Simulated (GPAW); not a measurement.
## STM contrast on Ga2SSe monolayer

Aim: Tersoff-Hamann images of Ga2SSe monolayer at several biases.

Main program and level: GPAW 26.7.0; GPAW, PAW setups; layer in a repeated cell with vacuum, relaxation of atoms and in-plane cell, in the first sound run; inputs show where later runs differ.

## 1. The starting structure

The cell holds 4 atoms: 1 Se, 2 Ga and 1 S. Its edges and angles: a = 3.705 Å, b = 3.705 Å, c = 18.480 Å, α = 90.0°, β = 90.0°, γ = 120.0°. Vacuum lies along c.

## 2. Relaxation

The atoms are relaxed first, since the surface dipole, and with it the work function, follows the positions of the outer layers.

run.py

```python
import json
import numpy as np
from ase import Atoms
from ase.filters import FrechetCellFilter
from ase.optimize import BFGS
from gpaw import GPAW, PW

slab = Atoms(
    ['Se', 'Ga', 'Ga', 'S'],
    positions=[
        [-0.00000, 2.13908, 7.00000],
        [0.00000, 0.00000, 8.19450],
        [0.00000, 0.00000, 10.63450],
        [-0.00000, 2.13908, 11.47968]],
    cell=[[3.705, 0.0, 0.0], [-1.8525, 3.20862, 0.0], [0.0, 0.0, 18.4797]],
    pbc=[True, True, True])

slab.calc = GPAW(mode=PW(600), xc='PBE', kpts={'size': (9, 9, 1), 'gamma': True},
                 occupations={'name': 'fermi-dirac', 'width': 0.05}, nbands='200%',
                 convergence={'density': 1e-05}, maxiter=200,
                 symmetry={'tolerance': 1e-3}, txt='slab.txt')
result = {}
# The in-plane cell is free; stress needs a cell that repeats along all three vectors
path = []
opt = BFGS(FrechetCellFilter(slab, mask=[1, 1, 0, 0, 0, 1]), maxstep=0.2)
opt.attach(lambda: path.append((slab.get_potential_energy(), slab.positions.tolist(), slab.get_forces().tolist())))
result['relaxed'] = bool(opt.run(fmax=0.02, steps=45))
result['path'] = path
result['cell'] = slab.cell.tolist()
print('in-plane lattice', slab.cell.cellpar().round(4)[[0, 1, 5]])
energy = slab.get_potential_energy()
fermi = slab.calc.get_fermi_level()
v = slab.calc.get_electrostatic_potential().mean((0, 1)) - fermi
n = slab.calc.get_pseudo_density().mean((0, 1))
L = slab.cell[2, 2]
z = np.arange(len(v)) * L / len(v)
low, high = slab.positions[:, 2].min(), slab.positions[:, 2].max()
below, above = np.interp([low - 4.8, high + 4.8], z, v)
slopes = [np.interp(x, z, np.gradient(v, z)) for x in (low - 4.8, high + 4.8)]
eps = np.array([[slab.calc.get_eigenvalues(k, s) for k in range(len(slab.calc.get_ibz_k_points()))]
                for s in range(slab.calc.get_number_of_spins())]) - fermi
top, bottom = eps[eps < 0].max(), eps[eps > 0].min()
dipole = slab.get_dipole_moment()[2]
print(f'energy {energy:.4f} eV, Fermi level {fermi:.4f} eV, dipole {dipole:.5f} e A')
print(f'potential 4.8 A off the faces, from the Fermi level: lower {below:.4f} eV, upper {above:.4f} eV')
print(f'slope of the potential there: lower {slopes[0]:.5f}, upper {slopes[1]:.5f} eV/A')
print(f'nearest levels on the mesh: {top:.4f} and {bottom:.4f} eV')
print('magnetic moment', round(slab.get_magnetic_moment(), 3))
result.update(energy=energy, fermi=fermi, dipole=dipole, below=below, above=above, slopes=slopes, edges=[top, bottom],
              z=z.tolist(), v=v.tolist(), n=n.tolist(), positions=slab.positions.tolist(),
              forces=slab.get_forces(apply_constraint=False).tolist(), moments=slab.get_magnetic_moments().tolist())
json.dump(result, open('result.json', 'w'))
```

Started as:

```console
OMP_NUM_THREADS=1 OPENBLAS_NUM_THREADS=1 python run.py
```

Output:

```text
Step          Energy          fmax
BFGS:    0      -15.652377        1.689997
BFGS:    1      -15.726359        1.336872
BFGS:    2      -15.821403        0.646282
BFGS:    3      -15.831297        0.495809
BFGS:    4      -15.850883        0.291816
BFGS:    5      -15.853516        0.276121
BFGS:    6      -15.857278        0.172467
BFGS:    7      -15.858900        0.091526
BFGS:    8      -15.859632        0.082031
BFGS:    9      -15.860059        0.077814
BFGS:   10      -15.860615        0.093133
BFGS:   11      -15.861186        0.091641
BFGS:   12      -15.861497        0.043321
BFGS:   13      -15.861558        0.007864
in-plane lattice [  3.7332   3.7332 120.    ]
energy -15.8616 eV, Fermi level -0.8699 eV, dipole -0.02918 e A
potential 4.8 A off the faces, from the Fermi level: lower 4.9091 eV, upper 5.0062 eV
slope of the potential there: lower -0.02354, upper -0.02350 eV/A
nearest levels on the mesh: -1.0961 and 0.9215 eV
magnetic moment 0.0
```

It took 5.8 min on 1 thread of Arm Neoverse V2, shared host; peak memory 0.4 GiB.

Numbers from this step:

```
dipole along the normal                    : -0.02918 e·Å
levels nearest the Fermi level on the mesh : -1.096, 0.9215 eV from the Fermi level
```

Electrostatic potential energy of an electron (without an applied field's), less the Fermi level, planar mean against z:

```tsv
z (Å)	electrostatic potential energy of an electron (without an applied field's), less the Fermi level, planar mean (eV)
0.0	4.96
0.5	4.95
1.0	4.94
1.5	4.92
2.0	4.91
2.5	4.90
3.0	4.89
3.5	4.87
4.0	4.86
4.5	4.82
5.0	4.69
5.5	4.16
6.0	1.90
6.5	-6.69
7.0	-15.8
7.5	-7.73
8.0	-9.71
8.5	-5.64
9.0	0.593
9.5	1.68
10.0	-2.10
10.5	-9.43
11.0	-8.86
11.5	-13.5
12.0	-6.78
12.5	2.18
13.0	4.46
13.5	4.94
14.0	5.03
14.5	5.05
15.0	5.04
15.5	5.03
16.0	5.02
16.5	5.01
17.0	4.99
17.5	4.98
18.0	4.97
```

Pseudo valence density, planar mean against z:

```tsv
z (Å)	pseudo valence density, planar mean (e/Å³)
0.00	0
0.53	4.8e-7
1.06	0
1.41	0
1.94	1.6e-6
2.46	3.9e-6
2.99	2.1e-5
3.52	9.2e-5
3.87	2.6e-4
4.40	0.00122
4.93	0.00584
5.46	0.0284
5.98	0.126
6.51	0.313
6.86	0.192
7.39	0.412
7.92	0.155
8.45	0.115
8.98	0.124
9.33	0.0990
9.86	0.137
10.38	0.0884
10.91	0.264
11.44	0.398
11.79	0.316
12.32	0.212
12.85	0.0528
13.38	0.0103
13.90	0.00201
14.43	4.1e-4
14.78	1.4e-4
15.31	2.9e-5
15.84	6.8e-6
16.37	1.0e-6
16.90	7.2e-7
17.25	5.2e-7
17.78	0
18.30	4.4e-7
```

The relaxation lowered the energy of the cell by 0.209 eV (energies extrapolated to zero smearing; the optimiser's log prints free energies). The largest force left on a free atom is 0.0079 eV/Å.

## 3. The slab's potential

With the geometry fixed, the planar mean of the potential gives the vacuum level on each side.

This step: GPAW, PAW setups; slab in vacuum (GPAW 26.7.0).

The cell differs from the one that the last finished run ended in (c 18.480 → 18.748 Å).

run.py

```python
import json
import numpy as np
from ase import Atoms
from ase.dft.stm import STM
from gpaw import GPAW, PW

slab = Atoms(
    ['Se', 'Ga', 'Ga', 'S'],
    positions=[
        [0.00000, 2.15534, 7.00000],
        [0.00000, 0.00000, 8.21950],
        [-0.00000, -0.00000, 10.69592],
        [0.00000, 2.15534, 11.74851]],
    cell=[[3.73316, 0.0, 0.0], [-1.86658, 3.23301, 0.0], [0.0, 0.0, 18.7485]],
    pbc=[True, True, False])

slab.calc = GPAW(mode=PW(400), xc='PBE', kpts={'size': (9, 9, 1), 'gamma': True},
                 occupations={'name': 'fermi-dirac', 'width': 0.05}, nbands='200%',
                 convergence={'density': 1e-05}, maxiter=200,
                 poissonsolver={'dipolelayer': 'xy'},
                 symmetry={'tolerance': 1e-3}, txt='slab.txt')
result = {}
energy = slab.get_potential_energy()
fermi = slab.calc.get_fermi_level()
v = slab.calc.get_electrostatic_potential().mean((0, 1)) - fermi
n = slab.calc.get_pseudo_density().mean((0, 1))
L = slab.cell[2, 2]
z = np.arange(len(v)) * L / len(v)
low, high = slab.positions[:, 2].min(), slab.positions[:, 2].max()
below, above = np.interp([low - 4.8, high + 4.8], z, v)
slopes = [np.interp(x, z, np.gradient(v, z)) for x in (low - 4.8, high + 4.8)]
eps = np.array([[slab.calc.get_eigenvalues(k, s) for k in range(len(slab.calc.get_ibz_k_points()))]
                for s in range(slab.calc.get_number_of_spins())]) - fermi
top, bottom = eps[eps < 0].max(), eps[eps > 0].min()
dipole = slab.get_dipole_moment()[2]
print(f'energy {energy:.4f} eV, Fermi level {fermi:.4f} eV, dipole {dipole:.5f} e A')
print(f'potential 4.8 A off the faces, from the Fermi level: lower {below:.4f} eV, upper {above:.4f} eV')
print(f'slope of the potential there: lower {slopes[0]:.5f}, upper {slopes[1]:.5f} eV/A')
print(f'nearest levels on the mesh: {top:.4f} and {bottom:.4f} eV')
print('magnetic moment', round(slab.get_magnetic_moment(), 3))
result.update(energy=energy, fermi=fermi, dipole=dipole, below=below, above=above, slopes=slopes, edges=[top, bottom],
              z=z.tolist(), v=v.tolist(), n=n.tolist(), positions=slab.positions.tolist(),
              forces=slab.get_forces(apply_constraint=False).tolist(), moments=slab.get_magnetic_moments().tolist())

# Images need the states of the whole zone, up to time reversal
slab.calc = slab.calc.fixed_density(symmetry={'point_group': False}, txt='states.txt', nbands='320%',
                                    convergence={'bands': 'CBM+2.3'})
stm = STM(slab)
result['stm'] = []
for bias in [-1.5, 2.0]:
    height = high + 3.5
    current = stm.get_averaged_current(bias, height)
    x, y, h = stm.scan(bias, current)
    i, f = divmod(height / L * stm.ldos.shape[2], 1)
    I = abs((1 - f) * stm.ldos[:, :, int(i)] + f * stm.ldos[:, :, int(i) + 1])
    print(f'bias {bias} V: mean current at 3.5 A {current:.4e}, corrugation {np.ptp(h):.4f} A')
    result['stm'].append(dict(bias=bias, current=current, h=(h - high).tolist(), I=I.tolist()))
json.dump(result, open('result.json', 'w'))
```

Output:

```text
energy -15.8407 eV, Fermi level -0.9573 eV, dipole -0.01889 e A
potential 4.8 A off the faces, from the Fermi level: lower 4.8475 eV, upper 5.1276 eV
slope of the potential there: lower -0.00006, upper -0.00002 eV/A
nearest levels on the mesh: -1.0687 and 0.9516 eV
magnetic moment 0.0
bias -1.5 V: mean current at 3.5 A 9.2327e-06, corrugation 0.2738 A
bias 2.0 V: mean current at 3.5 A 2.1988e-05, corrugation 0.1672 A
```

The job ended after 60 s (1 thread; peak memory 0.34 GiB).

Numbers from this step:

```
dipole along the normal                    : -0.01889 e·Å
levels nearest the Fermi level on the mesh : -1.069, 0.9516 eV from the Fermi level
upper work function                        : 5.128 eV
lower work function                        : 4.847 eV
corrugation -1.5                           : 0.2738 Å
corrugation 2                              : 0.1672 Å
upper ionisation energy                    : 6.196 eV
```

The electrostatic potential energy of an electron (without an applied field's), less the Fermi level, planar mean oscillates, so the rows of the table below give means over windows of 1 Å about each position, cut where the curve ends. Its maxima inside the range that stand out by 2 % of the span (Å: eV): 7.7: -7.38, 9.5: 1.87, 11.1: -8.71. Its minima: 7.0: -16.1, 8.2: -9.84, 10.7: -10.2, 11.7: -14.4.

Electrostatic potential energy of an electron (without an applied field's), less the Fermi level, planar mean against z; means over each step:

```tsv
z (Å)	electrostatic potential energy of an electron (without an applied field's), less the Fermi level, planar mean (eV)
0	4.90
1	4.85
2	4.85
3	4.85
4	4.84
5	4.68
6	1.71
7	-11.9
8	-8.54
9	-1.01
10	-1.86
11	-9.65
12	-8.06
13	3.93
14	5.07
15	5.12
16	5.13
17	5.13
18	5.12
```

The pseudo valence density, planar mean oscillates, so the rows of the table below give means over windows of 1 Å about each position, cut where the curve ends. Its maxima inside the range that stand out by 2 % of the span (Å: e/Å³): 6.7: 0.309, 7.5: 0.411, 8.7: 0.155, 10.2: 0.155, 11.5: 0.417. Its minima: 6.9: 0.218, 8.3: 0.0476, 9.4: 0.0998, 10.6: 0.0563.

The pseudo valence density, planar mean by z; means over each step:

z (Å), pseudo valence density, planar mean (e/Å³) and a bar:
```
        3      0.000 
        4      0.000 
        5      0.009 #
        6      0.127 ############
        7      0.293 #############################
        8      0.199 ####################
        9      0.123 ############
       10      0.124 ############
       11      0.249 #########################
       12      0.304 ##############################
       13      0.061 ######
       14      0.003 
       15      0.000 
       16      0.000
```

Tip height over the top atom over a1 and a2. Sample bias -1.5 V, constant current at the mean current 3.5 Å over the top atom.

Ten even steps from '0' (3.37 Å) to '9' (3.65 Å):
```
001235667766532100
012456788876542100
124578899887542111
235789999987532111
356899999986532112
467899999876422122
568999999865321123
578999998754221224
578899887542211224
567888765432111234
566776654221001224
455555432210001223
334433222110011222
222222211111111122
111111112222221111
000111222232222111
000112234444322110
000123455555432100
```
Columns: a1 from 0 to 0.944; rows upwards: a2 from 0 to 0.944.

Local density of states summed over the bias window over a1 and a2. Sample bias -1.5 V, constant height 3.5 Å over the top atom.

Values in units of 1e-5 arbitrary, 12 rows by 16 columns, each cell a mean:
```
0.7 0.7 0.8 0.9 1.0 1.0 1.1 1.1 1.1 1.1 1.0 0.9 0.9 0.8 0.7 0.7
0.8 0.8 0.9 1.0 1.1 1.2 1.2 1.2 1.2 1.1 1.0 0.9 0.9 0.8 0.7 0.7
0.8 0.9 1.0 1.2 1.3 1.3 1.4 1.3 1.3 1.2 1.0 0.9 0.8 0.8 0.8 0.8
0.9 1.0 1.1 1.3 1.4 1.4 1.4 1.4 1.2 1.1 1.0 0.9 0.8 0.8 0.8 0.8
1.0 1.1 1.2 1.3 1.4 1.4 1.3 1.3 1.1 1.0 0.9 0.8 0.8 0.8 0.8 0.9
1.0 1.1 1.2 1.3 1.3 1.3 1.2 1.1 1.0 0.9 0.8 0.8 0.8 0.8 0.8 0.9
1.0 1.1 1.1 1.1 1.1 1.1 1.0 1.0 0.9 0.8 0.8 0.7 0.7 0.8 0.8 0.9
0.9 1.0 1.0 1.0 1.0 1.0 0.9 0.9 0.8 0.7 0.7 0.7 0.7 0.8 0.8 0.9
0.8 0.9 0.9 0.9 0.8 0.8 0.8 0.8 0.7 0.7 0.7 0.7 0.7 0.8 0.8 0.8
0.8 0.8 0.8 0.8 0.8 0.8 0.8 0.8 0.8 0.8 0.8 0.8 0.8 0.8 0.8 0.8
0.7 0.7 0.7 0.7 0.8 0.8 0.8 0.8 0.9 0.9 0.9 0.8 0.8 0.8 0.7 0.7
0.7 0.7 0.7 0.8 0.8 0.9 0.9 1.0 1.0 1.0 0.9 0.9 0.8 0.8 0.7 0.7
```
Columns: a1 from 0 to 0.944; rows upwards: a2 from 0 to 0.944.

Tip height over the top atom over a1 and a2. Sample bias 2 V, constant current at the mean current 3.5 Å over the top atom.

Values in Å, 12 rows by 16 columns, each cell a mean:
```
3.42 3.43 3.45 3.47 3.50 3.52 3.54 3.54 3.54 3.53 3.51 3.49 3.47 3.44 3.42 3.41
3.44 3.45 3.48 3.50 3.53 3.54 3.55 3.56 3.55 3.54 3.51 3.49 3.46 3.44 3.43 3.43
3.47 3.49 3.51 3.54 3.55 3.57 3.57 3.57 3.56 3.54 3.51 3.49 3.47 3.45 3.45 3.45
3.50 3.52 3.54 3.56 3.57 3.57 3.57 3.57 3.55 3.54 3.51 3.49 3.47 3.46 3.46 3.47
3.52 3.54 3.55 3.56 3.57 3.57 3.57 3.56 3.54 3.53 3.51 3.50 3.49 3.48 3.49 3.50
3.53 3.54 3.55 3.56 3.56 3.56 3.55 3.54 3.53 3.52 3.51 3.50 3.49 3.50 3.51 3.52
3.53 3.53 3.53 3.53 3.53 3.53 3.53 3.52 3.52 3.51 3.50 3.50 3.50 3.50 3.51 3.52
3.51 3.51 3.51 3.51 3.51 3.51 3.51 3.51 3.50 3.50 3.50 3.49 3.50 3.50 3.50 3.51
3.47 3.47 3.47 3.47 3.47 3.48 3.48 3.49 3.49 3.50 3.50 3.49 3.49 3.49 3.48 3.48
3.45 3.44 3.44 3.45 3.45 3.46 3.48 3.49 3.50 3.50 3.50 3.50 3.49 3.48 3.46 3.45
3.42 3.42 3.42 3.44 3.45 3.47 3.49 3.50 3.51 3.52 3.51 3.49 3.48 3.46 3.44 3.43
3.41 3.41 3.43 3.44 3.47 3.49 3.51 3.52 3.53 3.52 3.51 3.49 3.47 3.45 3.43 3.41
```
Columns: a1 from 0 to 0.944; rows upwards: a2 from 0 to 0.944.

Local density of states summed over the bias window over a1 and a2. Sample bias 2 V, constant height 3.5 Å over the top atom.

Ten even steps from '0' (1.81 × 1e-5 arbitrary) to '9' (2.56 × 1e-5 arbitrary):
```
001245677776542100
012456788876542100
124567888876542111
345678999876543212
456789999876543223
567899999876543334
678899998876544445
678899988766544456
778888887765544556
677777776665545566
666666666555445556
555555555554445555
444444444444444444
322233344455544433
111122344555544322
000112345565543211
000123456666543210
000134566766543100
```
Columns: a1 from 0 to 0.944; rows upwards: a2 from 0 to 0.944.

The layer is gapped, so the Fermi level lies somewhere inside the gap, set by smearing and numerics, and these work functions are no property of the material; the band edges below the vacuum level are. The potential is flat to 6.4e-5 eV/Å where it is read, so the vacuum is wide enough.

## 4. What came out

```yaml
work_function_upper_and_lower_face_fermi_level_placed_in_the_gap_by_the_smearing: 5.128 and 4.847 eV
ionisation_energy_from_the_upper_face_highest_filled_level_on_the_mesh: 6.20 eV
electron_affinity_from_the_upper_face_lowest_empty_kohn_sham_level_on_the_mesh: 4.18 eV
dipole_along_the_normal: -0.0189 e Å
corrugation_at_minus_1p5_v: 0.274 Å
corrugation_at_2_v: 0.167 Å
```

The corrugation at constant current is largest at -1.5 V, where the tip height varies by 0.27 Å over the cell. Negative sample bias images filled states, positive bias empty ones. The two faces differ by 0.28 eV, the step that the slab's dipole makes (e p/(ε0 A) gives 0.28 eV), so the dipole layer is needed. The levels nearest the Fermi level on the mesh lie 2.02 eV apart, so the slab is gapped there: the smearing puts the Fermi level inside the gap, and from either face the ionisation energy is the work function plus 1.1 eV. Both are Kohn-Sham levels on the mesh, and semilocal gaps are too small, so the affinity tends to come out too large and the ionisation energy too small. The images are of Tersoff-Hamann type: an s-wave tip, no tip-sample forces, heights closer than in a microscope. The relaxation of atoms and cell ran in a fully periodic cell without the dipole layer, so the atoms of this polar layer felt a small spurious field. Biases count from a Fermi level whose place in the gap is arbitrary, so only their reach past the band edges has a meaning. The layer's cell and atoms come from the relaxation; spin-orbit coupling and temperature are left out.

[Logs are printed without paths, hosts, clocks, repeated set-up lines and the standing remarks that a program may print on its own settings, such as how far it seeks lower states.]

[Hosts, paths, dates, database ids (printed as entryN), source tags and the programs' standing remarks are cut or masked in the printed files.]
